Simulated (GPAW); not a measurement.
## Magnetic state of free-standing square Fe monolayer, spacing 2.52 A from several starts

Does free-standing square Fe monolayer, spacing 2.52 A prefer parallel or opposed moments, or none?

Main program and level: GPAW 26.7.0; LDA; plane waves with GPAW's PAW setups, scalar-relativistic.

**1. The structure**

The cell holds 1 atom: 1 Fe. Its edges and angles: a = 2.520 Å, b = 2.520 Å, c = 14.000 Å, α = 90.0°, β = 90.0°, γ = 90.0°. model lattice. Vacuum lies along c.

**2. Order 1, typed as ferro +**

Parallel moments need no larger cell; this start tests for a ferromagnetic state only.

The input, order1.py:

```python
import json
import numpy as np
from ase import Atoms
from ase.parallel import paropen, parprint
from gpaw import GPAW

atoms = Atoms(['Fe'],
    cell=[[2.52, 0.0, 0.0],
         [0.0, 2.52, 0.0],
         [0.0, 0.0, 14.0]],
    scaled_positions=[[0.0, 0.0, 0.5]],
    pbc=True,
    magmoms=[2.8])
atoms.calc = GPAW(mode={'name': 'pw', 'ecut': 550},
    xc='LDA',
    kpts={'size': (10, 10, 1), 'gamma': True},
    occupations={'name': 'fermi-dirac', 'width': 0.05},
    convergence={'density': 1e-05, 'energy': 1e-05},
    maxiter=200,
    symmetry={'tolerance': 1e-4},
    txt='order1.txt')
e = atoms.get_potential_energy(force_consistent=True)
res = {'free_energy': e, 'energy_sigma0': atoms.get_potential_energy(), 'fermi_energy': atoms.calc.get_fermi_level()}
res['moments'] = atoms.get_magnetic_moments().tolist()
res['total'] = atoms.get_magnetic_moment()
parprint('site moments (muB):', np.round(res['moments'], 3))
parprint(f"total moment: {res['total']:.3f} muB")
parprint(f'free energy: {e:.6f} eV')
atoms.calc.write('order1.gpw')
with paropen('results.json', 'w') as f:
    json.dump(res, f)
```

The run is started by

```bash
$ OMP_NUM_THREADS=1 mpirun -n 2 gpaw python order1.py > order1.log
```

The program printed:

```text
site moments (muB): [2.877]
total moment: 3.077 muB
free energy: -7.437675 eV

--- order1.txt ---
Input parameters:
  mode=PW(ecut=550),
  convergence={'density': 1e-05, 'energy': 1e-05},
  kpts=MonkhorstPack(size=(10, 10, 1), gamma=True),
  maxiter=200,
  occupations=Occupations(name='fermi-dirac', width=0.05),
  symmetry=Symmetry(tolerance=0.0001),
  xc=XC(name='LDA')

Diagonalizing LCAO Hamiltonian
Converting LCAO to pw mode
   .-----.
  /|     |
 * |     |
 | |     |
 | |     |
 | |     |
 | |     |
 | |     |
 | |     |
 | |     |
 Fe|     |
 | |     |
 | |     |
 | |     |
 | |     |
 | |     |
 | |     |
 | .-----.
 |/     /
 *-----*

Atoms  # Å, Bohr magnetons
|   | symbol |        x |        y |        z |    initial magnetic moments |
|---|--------|----------|----------|----------|-----------------------------|
| 0 |     Fe | 0.000000 | 0.000000 | 7.000000 | ( 0.0000,  0.0000,  2.8000) |

Unit cell  # Å
| periodic |        x |        y |         z |   lengths |    angles |
|----------|----------|----------|-----------|-----------|-----------|
|      yes | 2.520000 | 0.000000 |  0.000000 |  2.520000 | 90.000000 |
|      yes | 0.000000 | 2.520000 |  0.000000 |  2.520000 | 90.000000 |
|      yes | 0.000000 | 0.000000 | 14.000000 | 14.000000 | 90.000000 |

Number of symmetries: 16

BZ-sampling:
  Number of BZ points: 100
  Number of IBZ points: 21

  Monkhorst-Pack size: [10, 10, 1]
  Monkhorst-Pack shift: [0.05, 0.05, 0.0]

K-points  # in reciprocal-cell coordinates
|     |                                coordinates |     weight |
|-----|--------------------------------------------|------------|
|   0 | (  0.00000000,   0.00000000,   0.00000000) | 0.01000000 |
|   1 | (  0.10000000,   0.00000000,   0.00000000) | 0.04000000 |
|   2 | (  0.10000000,   0.10000000,   0.00000000) | 0.04000000 |
|   3 | (  0.20000000,   0.00000000,   0.00000000) | 0.04000000 |
|   4 | (  0.20000000,   0.10000000,   0.00000000) | 0.08000000 |
|   5 | (  0.20000000,   0.20000000,   0.00000000) | 0.04000000 |
|   6 | (  0.30000000,   0.00000000,   0.00000000) | 0.04000000 |
|   7 | (  0.30000000,   0.10000000,   0.00000000) | 0.08000000 |
|   8 | (  0.30000000,   0.20000000,   0.00000000) | 0.08000000 |
|   9 | (  0.30000000,   0.30000000,   0.00000000) | 0.04000000 |
| ... |                                            |            |
|  20 | (  0.50000000,   0.50000000,   0.00000000) | 0.01000000 |

Plane wave coefficients: 2652
Cutoff: 550.0 eV

Spin-components: 2 (collinear spins)
Bands:           9
Projectors:      6
Spin-degeneracy: 1
Datatype:        complex128

Parallelization:
  kpt:    2
  domain: 1
  band:   1

Density:
  Valence electrons: 8.0
  Components: 2
  Grid points: [14 14 80]
  Charge: 0.0  # |e|

Potential:
  Grid points: [14 14 80]

species:
  Fe:
    name:    Iron
    Z:       26.0
    valence: 8
    core:    18
    charge:  0.0  # [|e|]
    compensation charges:
      type: gauss
      rc: 0.33  # [Å]
      lmax: 2
    cutoffs:
      filter: 2.06  # [Å]
      core: 2.67  # [Å]
    projectors
    | kind |    occ | energy [eV] | rcut [Å] |
    |------|--------|-------------|----------|
    |   4s |  2.000 |      -5.481 |    1.164 |
    |   4p |  0.000 |      -1.431 |    1.058 |
    |   3d |  6.000 |      -7.753 |    1.058 |
    |    s |        |      21.730 |    1.164 |
    |    p |        |      25.780 |    1.058 |
    |    d |        |      19.459 |    1.058 |

    Using partial waves for Fe as LCAO basis

Reference energy: -34557.939371  # eV

eigensolver:
  PPCG
  Converge bands: occupied
  niter=2

density mixing:
  MSR1-Mixer
  Pratt-step length: 0.05
  Maximum mixing coefficient: 0.75
  Old densities: 10
  SVD Regularization: 0.005
  Good broyden scale: 1.0
  Trust region scale: 1.0
  Backstep threshold: 4.0
  History deletion threshold: 6.0
  Fourier metric: weight=20.0, sigma=0.015

occupation numbers:
  Fermi-Dirac:
    width: 0.0500  # eV

poisson solver:
  ecut: 4400.0  # eV

xc functional:
  name: None

convergence criteria:
- Maximum integral of absolute [dens]ity change: 1e-05 electrons / valence electron
- Maximum [total energy] change in last 3 cyles: 1e-05 eV / valence electron
- Maximum integral of absolute [eigenst]ate change: 4e-08 eV^2 / valence electron
maximum number of iterations: 200

SCF iterations
|iter     |      energy | eigst |  dens |  magmom |
|---------|-------------|-------|-------|---------|
|iter:   1|       0s |   -7.787783 | +0.35 |       |  +2.8044|
|iter:   2|       0s |   -7.657984 | -1.07 | -0.72 |  +2.8124|
|iter:   3|       1s |   -7.407142 | -0.91 | -0.78 |  +2.8945|
|iter:   4|       1s |   -7.416071 | -1.85 | -1.19 |  +2.9783|
|iter:   5|       1s |   -7.423965 | -2.48 | -1.53 |  +3.0217|
|iter:   6|       2s |   -7.426261 | -2.74 | -1.87 |  +3.0729|
|iter:   7|       2s |   -7.426472 | -3.66 | -2.58 |  +3.0715|
|iter:   8|       2s |   -7.426472 | -3.97 | -2.68 |  +3.0753|
|iter:   9|       3s |   -7.426489c| -4.49 | -3.34 |  +3.0762|
|iter:  10|       3s |   -7.426489c| -4.79 | -3.67 |  +3.0767|
|iter:  11|       4s |   -7.426491c| -5.19 | -4.07 |  +3.0769|
|iter:  12|       4s |   -7.426492c| -5.43 | -4.56 |  +3.0769|
|iter:  13|       4s |   -7.426492c| -5.73 | -4.96 |  +3.0770|
|iter:  14|       5s |   -7.426492c| -6.06 | -5.07c|  +3.0770|
|iter:  15|       5s |   -7.426492c| -6.33 | -5.21c|  +3.0770|
|iter:  16|       5s |   -7.426492c| -6.60 | -5.48c|  +3.0770|
|iter:  17|       6s |   -7.426492c| -6.87 | -5.82c|  +3.0770|
|iter:  18|       6s |   -7.426492c| -7.13 | -5.80c|  +3.0770|
|iter:  19|       6s |   -7.426492c| -7.41c| -5.91c|  +3.0770|

Converged in 19 steps
Energy contributions relative to reference atoms: (reference = -34557.939371)

Energy contributions:
  Kinetic:           8.706693
  Coulomb:          -7.188107
  Zero:             -0.024196
  External:          0.000000
  Xc:               -8.909700
  Entropy:          -0.022365
  Spinorbit:         0.000000
  ----------------------------
  Free energy:      -7.437675
  Extrapolated:     -7.426492

dipole moment: (-6.138039, -6.138039, -0.000070)  # |e|*Ang

Total magnetic moment: (0.000000, 0.000000, 3.076999)

Local magnetic moments
|        x |        y |        z |
|----------|----------|----------|
| 0.000000 | 0.000000 | 2.877262 |  # Fe   0

Fermi level: -2.639
Eigenvalues  # (at kpt = [0.000, 0.000, 0.000])
| band index |      eig [eV] | occ [0-1] |      eig [eV] | occ [0-1] |
|------------|---------------|-----------|---------------|-----------|
|          0 |        -8.046 |     1.000 |        -7.268 |     1.000 |
|          1 |        -6.068 |     1.000 |        -3.913 |     1.000 |
|          2 |        -5.376 |     1.000 |        -2.895 |     0.994 |
|          3 |        -4.022 |     1.000 |        -2.032 |     0.000 |
|          4 |        -4.022 |     1.000 |        -1.235 |     0.000 |
|          5 |        -3.471 |     1.000 |        -1.235 |     0.000 |
|          6 |        -2.405 |     0.009 |        -0.470 |     0.000 |
|          7 |         1.489 |     0.000 |         1.614 |     0.000 |
|          8 |         2.593 |     0.000 |         2.647 |     0.000 |

No gap
No difference between direct/indirect transitions
```

Elapsed: 11 s, on 2 MPI ranks of Intel Xeon 6975P-C (Granite Rapids), shared host; peak memory 0.4 GiB; 22 s of CPU time.

Numbers from this step:

```
magnetization  : 3.077 μB
final state    : ferromagnetic
largest moment : 2.877 μB
```

After 19 cycles the largest moment stands at 2.88 μB.

**3. Run 2 (antiferro q=(0,1/2,0) +-)**

Reversing part of the moments tests the sign of the couplings between them.

This order needs a doubled cell of 2 atoms. Its mesh is chosen so that both cells sample the same points.

order2.py is the script of step 2 with these lines changed:

```diff
@@ -6,12 +6,13 @@
 
-atoms = Atoms(['Fe'],
+atoms = Atoms(['Fe', 'Fe'],
     cell=[[2.52, 0.0, 0.0],
-         [0.0, 2.52, 0.0],
+         [0.0, 5.04, 0.0],
          [0.0, 0.0, 14.0]],
-    scaled_positions=[[0.0, 0.0, 0.5]],
+    scaled_positions=[[0.0, 0.0, 0.5],
+         [0.0, 0.5, 0.5]],
     pbc=True,
-    magmoms=[2.8])
+    magmoms=[2.8, -2.8])
 atoms.calc = GPAW(mode={'name': 'pw', 'ecut': 550},
     xc='LDA',
-    kpts={'size': (10, 10, 1), 'gamma': True},
+    kpts={'size': (10, 5, 1), 'gamma': True},
     occupations={'name': 'fermi-dirac', 'width': 0.05},
@@ -20,3 +21,3 @@
     symmetry={'tolerance': 1e-4},
-    txt='order1.txt')
+    txt='order2.txt')
 e = atoms.get_potential_energy(force_consistent=True)
@@ -28,3 +29,3 @@
 parprint(f'free energy: {e:.6f} eV')
-atoms.calc.write('order1.gpw')
+atoms.calc.write('order2.gpw')
 with paropen('results.json', 'w') as f:
```

The run is started by

```bash
$ OMP_NUM_THREADS=1 mpirun -n 2 gpaw python order2.py > order2.log
```

The program printed:

```text
site moments (muB): [ 2.673 -2.673]
total moment: 0.000 muB
free energy: -14.508929 eV

--- order2.txt ---
Input parameters:
  mode=PW(ecut=550),
  convergence={'density': 1e-05, 'energy': 1e-05},
  kpts=MonkhorstPack(size=(10, 5, 1), gamma=True),
  maxiter=200,
  occupations=Occupations(name='fermi-dirac', width=0.05),
  symmetry=Symmetry(tolerance=0.0001),
  xc=XC(name='LDA')

Diagonalizing LCAO Hamiltonian
Converting LCAO to pw mode
    .-----.
   /|     |
  / |     |
 *  |     |
 |  |     |
 |  |     |
 |  |     |
 |  |     |
 |  |     |
 |  |     |
 | Fe     |
 Fe |     |
 |  |     |
 |  |     |
 |  |     |
 |  |     |
 |  |     |
 |  .-----.
 | /     /
 |/     /
 *-----*

Atoms  # Å, Bohr magnetons
|   | symbol |        x |        y |        z |    initial magnetic moments |
|---|--------|----------|----------|----------|-----------------------------|
| 0 |     Fe | 0.000000 | 0.000000 | 7.000000 | ( 0.0000,  0.0000,  2.8000) |
| 1 |     Fe | 0.000000 | 2.520000 | 7.000000 | ( 0.0000,  0.0000, -2.8000) |

Unit cell  # Å
| periodic |        x |        y |         z |   lengths |    angles |
|----------|----------|----------|-----------|-----------|-----------|
|      yes | 2.520000 | 0.000000 |  0.000000 |  2.520000 | 90.000000 |
|      yes | 0.000000 | 5.040000 |  0.000000 |  5.040000 | 90.000000 |
|      yes | 0.000000 | 0.000000 | 14.000000 | 14.000000 | 90.000000 |

Number of symmetries: 8

BZ-sampling:
  Number of BZ points: 50
  Number of IBZ points: 18

  Monkhorst-Pack size: [10, 5, 1]
  Monkhorst-Pack shift: [0.05, 0.0, 0.0]

Plane wave coefficients: 5270
Cutoff: 550.0 eV

Spin-components: 2 (collinear spins)
Bands:           14
Projectors:      12
Spin-degeneracy: 1
Datatype:        complex128

Parallelization:
  kpt:    2
  domain: 1
  band:   1

Density:
  Valence electrons: 16.0
  Components: 2
  Grid points: [14 28 80]
  Charge: 0.0  # |e|

Potential:
  Grid points: [14 28 80]

[... setups left out ...]
Reference energy: -69115.878741  # eV

eigensolver:
  PPCG
  Converge bands: occupied
  niter=2

density mixing:
  MSR1-Mixer
  Pratt-step length: 0.05
  Maximum mixing coefficient: 0.75
  Old densities: 10
  SVD Regularization: 0.005
  Good broyden scale: 1.0
  Trust region scale: 1.0
  Backstep threshold: 4.0
  History deletion threshold: 6.0
  Fourier metric: weight=20.0, sigma=0.015

occupation numbers:
  Fermi-Dirac:
    width: 0.0500  # eV

poisson solver:
  ecut: 4400.0  # eV

xc functional:
  name: None

convergence criteria:
- Maximum integral of absolute [dens]ity change: 1e-05 electrons / valence electron
- Maximum [total energy] change in last 3 cyles: 1e-05 eV / valence electron
- Maximum integral of absolute [eigenst]ate change: 4e-08 eV^2 / valence electron
maximum number of iterations: 200

SCF iterations
|iter     |      energy | eigst |  dens |  magmom |
|---------|-------------|-------|-------|---------|
|iter:   1|       0s |  -15.139239 | +0.36 |       |  -0.0000|
|iter:   2|       1s |  -14.885096 | -1.22 | -0.75 |  +0.0000|
|iter:   3|       2s |  -14.462266 | -0.78 | -0.82 |  -0.0000|
|iter:   4|       3s |  -14.463134 | -1.88 | -1.29 |  +0.0000|
|iter:   5|       4s |  -14.471130 | -2.10 | -1.52 |  -0.0000|
|iter:   6|       6s |  -14.478334 | -2.76 | -1.85 |  +0.0000|
|iter:   7|       7s |  -14.479181 | -3.00 | -2.17 |  -0.0000|
|iter:   8|       8s |  -14.479218 | -3.57 | -2.49 |  +0.0000|
|iter:   9|       9s |  -14.479247c| -4.10 | -2.94 |  -0.0000|
|iter:  10|      11s |  -14.479320c| -4.31 | -3.40 |  +0.0005|
|iter:  11|      12s |  -14.479276c| -4.70 | -2.56 |  -0.0000|
|iter:  12|      13s |  -14.479281c| -5.10 | -3.74 |  -0.0001|
|iter:  13|      14s |  -14.479282c| -5.40 | -3.79 |  -0.0001|
|iter:  14|      16s |  -14.479283c| -5.69 | -4.29 |  -0.0001|
|iter:  15|      17s |  -14.479284c| -5.97 | -4.47 |  -0.0000|
|iter:  16|      18s |  -14.479284c| -6.19 | -4.74 |  -0.0000|
|iter:  17|      19s |  -14.479285c| -6.52 | -4.98 |  -0.0000|
|iter:  18|      20s |  -14.479285c| -6.74 | -5.06c|  -0.0000|
|iter:  19|      21s |  -14.479285c| -7.00 | -5.56c|  +0.0000|
|iter:  20|      22s |  -14.479285c| -7.26 | -5.72c|  +0.0000|
|iter:  21|      23s |  -14.479285c| -7.47c| -5.89c|  +0.0000|

Converged in 21 steps
Energy contributions relative to reference atoms: (reference = -69115.878741)

Energy contributions:
  Kinetic:          13.004995
  Coulomb:         -10.768112
  Zero:             -0.044635
  External:          0.000000
  Xc:              -16.641888
  Entropy:          -0.059288
  Spinorbit:         0.000000
  ----------------------------
  Free energy:     -14.508929
  Extrapolated:    -14.479285

dipole moment: (-12.301658, -12.301684, -0.000140)  # |e|*Ang

Total magnetic moment: (0.000000, 0.000000, 0.000001)

Local magnetic moments
|        x |        y |         z |
|----------|----------|-----------|
| 0.000000 | 0.000000 |  2.673265 |  # Fe   0
| 0.000000 | 0.000000 | -2.673265 |  # Fe   1

Fermi level: -2.574
Eigenvalues  # (at kpt = [0.000, 0.000, 0.000])
| band index |      eig [eV] | occ [0-1] |      eig [eV] | occ [0-1] |
|------------|---------------|-----------|---------------|-----------|
|          0 |        -7.803 |     1.000 |        -7.803 |     1.000 |
|          1 |        -6.020 |     1.000 |        -6.020 |     1.000 |
|          2 |        -5.401 |     1.000 |        -5.401 |     1.000 |
|          3 |        -5.265 |     1.000 |        -5.265 |     1.000 |
|          4 |        -4.197 |     1.000 |        -4.197 |     1.000 |
|          5 |        -4.152 |     1.000 |        -4.152 |     1.000 |
|          6 |        -3.954 |     1.000 |        -3.954 |     1.000 |
|          7 |        -2.544 |     0.354 |        -2.544 |     0.354 |
|          8 |        -2.363 |     0.015 |        -2.363 |     0.015 |
|          9 |        -2.267 |     0.002 |        -2.267 |     0.002 |
|         10 |        -1.764 |     0.000 |        -1.764 |     0.000 |
|         11 |        -1.412 |     0.000 |        -1.412 |     0.000 |
|         12 |        -1.311 |     0.000 |        -1.311 |     0.000 |
|         13 |         1.643 |     0.000 |         1.679 |     0.000 |

No gap
No difference between direct/indirect transitions
```

The job ended after 29 s (2 MPI ranks; peak memory 0.51 GiB).

Read from the output:

* magnetization: 0 μB
* final state: antiferromagnetic
* largest moment: 2.673 μB

It lies 183 meV a seeded atom over the first start, and its largest moment is 2.67 μB against 2.88 μB.

(Part 1 of 2 ends here.)

[Logs and program files are shortened in this print: banners, set-up blocks, solver, clock and traceback lines can be left out without a mark of their own.]

[Logs are printed without paths, hosts, clocks, repeated set-up lines and the standing remarks that a program may print on its own settings, such as how far it seeks lower states.]

[Hosts, paths, dates, database ids (printed as entryN), source tags and the programs' standing remarks are cut or masked in the printed files.]

[Where a cell is said to come from a database of computed structures, the database is the Materials Project.]
